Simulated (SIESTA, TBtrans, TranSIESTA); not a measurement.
# Transport through two Fe(110) faces with their outer planes 4.0 Å apart, part 3 of 3

Aim: the magnetoresistance of two Fe(110) faces with their outer planes 4.0 Å apart. The current runs along the third cell vector; the first and last atoms are layers of the leads.

SIESTA 5.4.2, TranSIESTA 5.4.2 and TBtrans 5.4.2; PBE, numerical atomic orbitals (DZP), PseudoDojo norm-conserving files converted to PSML; Green functions with half-infinite leads (the session's first sound run).

So far, conductance (G₀): step 4 (T(E) at 0 V, case parallel) 0.163.

**6. Self-consistent junction, 0 V, case antiparallel**

This step: PBE, numerical atomic orbitals (DZP), PseudoDojo norm-conserving files converted to PSML; open system by non-equilibrium Green functions (TranSIESTA 5.4.2).

System of this step: two Fe(110) faces with their outer planes 4.0 Å apart, antiparallel. The cell holds 12 atoms: 12 Fe. Cell: a = 2.830 Å, b = 2.451 Å, c = 26.012 Å, α = 90.0°, β = 90.0°, γ = 54.7°. Regions: left electrode layer, 4 atoms (4 Fe); scattering region, 4 atoms (4 Fe); right electrode layer, 4 atoms (4 Fe). The structure's axis is c.

Changed here: antiparallel.

File DEV.fdf:

```
SystemLabel DEV
NumberOfAtoms 12
NumberOfSpecies 1
%block ChemicalSpeciesLabel
  1 26 Fe
%endblock ChemicalSpeciesLabel
LatticeConstant 1.0 Ang
%block LatticeVectors
  2.830000 0.000000 0.000000
  1.415000 2.001112 0.000000
  0.000000 0.000000 26.012234
%endblock LatticeVectors
AtomicCoordinatesFormat Ang
%block AtomicCoordinatesAndAtomicSpecies
  0.000000 0.000000 1.000556 1
  1.415000 0.000000 3.001668 1
  0.000000 0.000000 5.002780 1
  1.415000 0.000000 7.003893 1
  0.000000 0.000000 9.005005 1
  1.415000 0.000000 11.006117 1
  0.000000 0.000000 15.006117 1
  1.415000 0.000000 17.007229 1
  0.000000 0.000000 19.008341 1
  1.415000 0.000000 21.009454 1
  0.000000 0.000000 23.010566 1
  1.415000 0.000000 25.011678 1
%endblock AtomicCoordinatesAndAtomicSpecies
%block DM.InitSpin
  1 2.50
  2 2.50
  3 2.50
  4 2.50
  5 2.50
  6 2.50
  7 -2.50
  8 -2.50
  9 -2.50
  10 -2.50
  11 -2.50
  12 -2.50
%endblock DM.InitSpin
XC.Functional GGA
XC.Authors PBE
PAO.BasisSize DZP
PAO.EnergyShift 0.01 Ry
PAO.SplitNorm 0.15
Mesh.Cutoff 300 Ry
ElectronicTemperature 300 K
Spin polarized
MaxSCFIterations 200
SCF.MustConverge true
SCF.DM.Tolerance 0.002
SCF.H.Tolerance 0.03 eV
TS.SCF.DM.Tolerance 0.0001
TS.SCF.H.Tolerance 2.205e-04 Ry
SCF.Mixer.Method Pulay
SCF.Mixer.Weight 0.05
SCF.Mixer.History 10
WriteMullikenPop 1
%block kgrid.MonkhorstPack
  10 0 0 0.0
  0 10 0 0.0
  0 0 2 0.0
%endblock kgrid.MonkhorstPack
%block TS.Elecs
  Left
  Right
%endblock TS.Elecs
%block TS.Elec.Left
  HS ELEC.TSHS
  DM-init bulk
  chemical-potential Left
  semi-inf-direction -A3
  electrode-position 1
  bulk true
  Eta 0.0001 eV
  Out-of-core true
  tbt.Out-of-core false
%endblock TS.Elec.Left
%block TS.Elec.Right
  HS ELECR.TSHS
  DM-init bulk
  chemical-potential Right
  semi-inf-direction +A3
  electrode-position end -1
  bulk true
  Eta 0.0001 eV
  Out-of-core true
  tbt.Out-of-core false
%endblock TS.Elec.Right
%block TS.ChemPots
  Left
  Right
%endblock TS.ChemPots
%block TS.ChemPot.Left
  mu V/2
  contour.eq
    begin
      C-Left
      T-Left
    end
%endblock TS.ChemPot.Left
%block TS.Contour.C-Left
  part circle
  from -110.0 eV + V/2 to -10 kT + V/2
  points 40
  method g-legendre
%endblock TS.Contour.C-Left
%block TS.Contour.T-Left
  part tail
  from prev to inf
  points 10
  method g-fermi
%endblock TS.Contour.T-Left
%block TS.ChemPot.Right
  mu -V/2
  contour.eq
    begin
      C-Right
      T-Right
    end
%endblock TS.ChemPot.Right
%block TS.Contour.C-Right
  part circle
  from -110.0 eV - V/2 to -10 kT - V/2
  points 40
  method g-legendre
%endblock TS.Contour.C-Right
%block TS.Contour.T-Right
  part tail
  from prev to inf
  points 10
  method g-fermi
%endblock TS.Contour.T-Right
TS.Elecs.Neglect.Principal true
TS.Contours.Eq.Pole 2.5 eV
%block TS.Contours.nEq
  neq
%endblock TS.Contours.nEq
%block TS.Contour.nEq.neq
  part line
  from -|V|/2 - 5 kT to |V|/2 + 5 kT
  delta 0.02 eV
  method mid-rule
%endblock TS.Contour.nEq.neq
Diag.ParallelOverK true
SaveElectrostaticPotential true
DM.UseSaveDM true
SolutionMethod transiesta
TS.Voltage 0 eV
TS.SCF.dQ.Converge false
TS.Contours.nEq.Eta 0.005 eV
```

On the command line:

```sh
$ OMP_NUM_THREADS=1 mpirun -n 8 siesta DEV.fdf > antiparallel.scf0.out
```

The program printed:

```text
[...]
initatomlists: Number of atoms, orbitals, and projectors:     12   228   216
siesta: k-grid: Number of k-points = 116
ts: Voltage                                         =    0.0000 Volts
Attempting to read DM, EDM from TSDE file... Failed...
Attempting to read DM from file... Failed...
InitMesh: MESH = 30 x 24 x 288 = 207360
[...]
iscf     Eharris(eV)        E_KS(eV)     FreeEng(eV)     dDmax    Ef(eV) dHmax(eV)
[...]
ts-scf:  183   -51930.410628   -51930.408772   -51930.408772  0.002020 -4.856006  0.003465
[...]
ts-scf:  185   -51930.408457   -51930.408707   -51930.408707  0.000367 -4.856006  0.002401
ts-q:    63.713    63.673     0.316    63.673     0.320  0.221E-01 -0.335E-02
ts-scf:  186   -51930.408745   -51930.408726   -51930.408726  0.000018 -4.856006  0.002318
[...]
SCF Convergence by DM+H criterion
max |DM_out - DM_in|         :     0.0000183890
max |H_out - H_in|      (eV) :     0.0023175600
     Q(TS) - Q(dev)          :     0.0220751214
SCF cycle converged after 186 iterations
Total charge                  [Q]  :     96.00936     96.01271    192.02208
Excess charge                [dQ]  :  2.20751E-02
siesta:         Total =  -40914.664668
siesta:         Fermi =      -4.856006
Job completed
```

Run time: 11 min. Hardware: 8 MPI ranks of INTEL XEON PLATINUM 8581C at 2.30GHz (Emerald Rapids), shared host; peak memory 1.6 GiB.

Numbers from this step:

| Property | Result |
| --- | --- |
| orbitals | 228 |
| excess charge of the open region | 0.0221 e |

Mulliken moment by atom:

```tsv
atom	Mulliken moment (μB)
Fe1	2.18
Fe2	2.18
Fe3	2.18
Fe4	2.19
Fe5	2.26
Fe6	2.77
Fe7	-2.77
Fe8	-2.27
Fe9	-2.19
Fe10	-2.18
Fe11	-2.18
Fe12	-2.18
```

The open region is not held to a fixed charge; it ends 0.022 electron over neutrality, which is small.

**7. Transmission at zero bias, case antiparallel**

This step: PBE, numerical atomic orbitals (DZP), PseudoDojo norm-conserving files converted to PSML; open system by non-equilibrium Green functions (TBtrans 5.4.2).

File TBT.fdf:

```
TS.Voltage 0 eV
%block TBT.k
  18 0 0 0.0
  0 20 0 0.0
  0 0 1 0.0
%endblock TBT.k
%block TBT.Contour.line
  from -1.02 eV to 1.02 eV
  delta 0.04 eV
  method mid-rule
%endblock TBT.Contour.line
TBT.T.Bulk true
TBT.DOS.Gf true
TBT.T.Eig 0
TBT.Elecs.Eta 0.0001 eV
%include DEV.fdf
```

On the command line:

```sh
$ OMP_NUM_THREADS=1 mpirun -n 8 tbtrans TBT.fdf > antiparallel.tbt0.out
```

The program printed:

```text
[set-up: chosen lines alone; mixer, timer, moment and ruler lines and repeats of a warning are left out throughout]
                           *  WELCOME TO TBtrans  *
reinit: Reading from file TBT.fdf
reinit: System Label: DEV
tbt: Number of transport k-points = 182
tbt: Electronic temperature (reference)             =  300.0000 K
tbt: No applied bias
tbt:           >> Electrodes <<
tbt: >> Left
tbt:   Chemical shift                               =    0.000000 eV
tbt:   Electronic temperature                       =  300.000000 K
[...]
Left principal cell is perfect!
 Right principal cell is perfect!
Region (4): [A]-device
  [ 5 -- 8 ]
  [ 1 -- 4 ]
  [ 5 -- 7 ]
  [ 9 -- 12 ]
  [ 6 -- 8 ]
Region (3): [TRI] device region
tbt: [memory] sum of electrode and sparse: 5.579 MB
tbt: Estimated file size of DEV.TBT_UP.nc: 8.190 MB
[...]
Currents (ensure entire Fermi function window):
Left -> Right, V [V] / I [A]:  0.00000     V /  0.00000     A
Left -> Right, V [V] / P [W]:  0.00000     V /  0.00000     W
[...]
tbt: Estimated file size of DEV.TBT_DN.nc: 8.190 MB
[...]
Currents (ensure entire Fermi function window):
Left -> Right, V [V] / I [A]:  0.00000     V /  0.00000     A
Left -> Right, V [V] / P [W]:  0.00000     V /  0.00000     W
```

The job ended after 76 s (8 MPI ranks; peak memory 0.47 GiB).

Numbers from this step:

- transmission of spin up: 0.03296
- transmission of spin down: 0.03285
- conductance: 0.03425 G₀
- conductance per area: 4.69e13 S/m²

Each spin. Transmission against energy, zero at the Fermi level:

```tsv
energy (eV)	up	down
-1.000	0.0859	0.0860
-0.960	0.102	0.102
-0.880	0.125	0.125
-0.840	0.139	0.139
-0.800	0.153	0.153
-0.720	0.188	0.188
-0.680	0.186	0.186
-0.640	0.181	0.181
-0.560	0.182	0.182
-0.520	0.167	0.167
-0.440	0.150	0.150
-0.400	0.131	0.131
-0.360	0.114	0.114
-0.280	0.0650	0.0652
-0.240	0.0647	0.0644
-0.200	0.0538	0.0535
-0.120	0.0379	0.0378
-0.080	0.0371	0.0370
-0.040	0.0321	0.0320
0.000	0.0330	0.0329
0.040	0.0347	0.0347
0.080	0.0380	0.0380
0.120	0.0440	0.0442
0.200	0.0635	0.0637
0.240	0.0731	0.0732
0.280	0.0797	0.0798
0.360	0.0903	0.0905
0.400	0.0981	0.0983
0.440	0.102	0.102
0.520	0.131	0.131
0.560	0.141	0.141
0.640	0.169	0.169
0.680	0.176	0.177
0.720	0.178	0.178
0.800	0.191	0.191
0.840	0.213	0.214
0.880	0.240	0.240
0.960	0.244	0.244
1.000	0.241	0.241
```

The conductance is 0.0343 G0, 0.21 times that of the case parallel. Per area that is a resistance of 0.0213 Ω µm².

**8. Magnetoresistance**

This step: magnetoresistance from the two alignments (SIESTA post-processed).

The two alignments give the magnetoresistance, (G parallel − G antiparallel) / G antiparallel.

This step gave:

- conductance, parallel: 0.1633 G₀
- conductance, antiparallel: 0.03425 G₀
- magnetoresistance: 376.7 %

**9. What came out**

* conductance, parallel: 0.163 G₀
* conductance, antiparallel: 0.0343 G₀
* magnetoresistance: 377 %

Turning one lead's moments takes the conductance from 0.163 to 0.0343 G0, a magnetoresistance of (0.1633 − 0.03425) / 0.03425 = 377 %. In the case parallel the junction passes 18 % of what the lead's channels allow. Its spin polarisation (up − down)/(up + down) at the Fermi level is 46 %, and it runs from 39 to 56 % within 0.08 eV. The geometry stands as built, unrelaxed. In the case antiparallel T(E), summed over spins, doesn't run one way near the Fermi level; it lies from 0.064 to 0.076 within 0.08 eV. The transverse mesh and the energy step were not refined, so the conductance is not shown to be converged. TranSIESTA warns that the electrodes have fewer than the 20 k-points along the current that it recommends. Moments are collinear throughout. Of the session's 8 records, 1 is not shown: repeated electrode runs and relaxations, cycles of the same form as earlier ones, some side tests of settings, or summaries that rest on unsound runs.

[Logs are printed without paths, hosts, clocks, repeated set-up lines and the standing remarks that a program may print on its own settings, such as how far it seeks lower states.]

[Hosts, paths, dates, database ids (printed as entryN), source tags and the programs' standing remarks are cut or masked in the printed files.]

[The hand estimate by Mott's formula is printed only where it lies within 25 % of the full integral.]
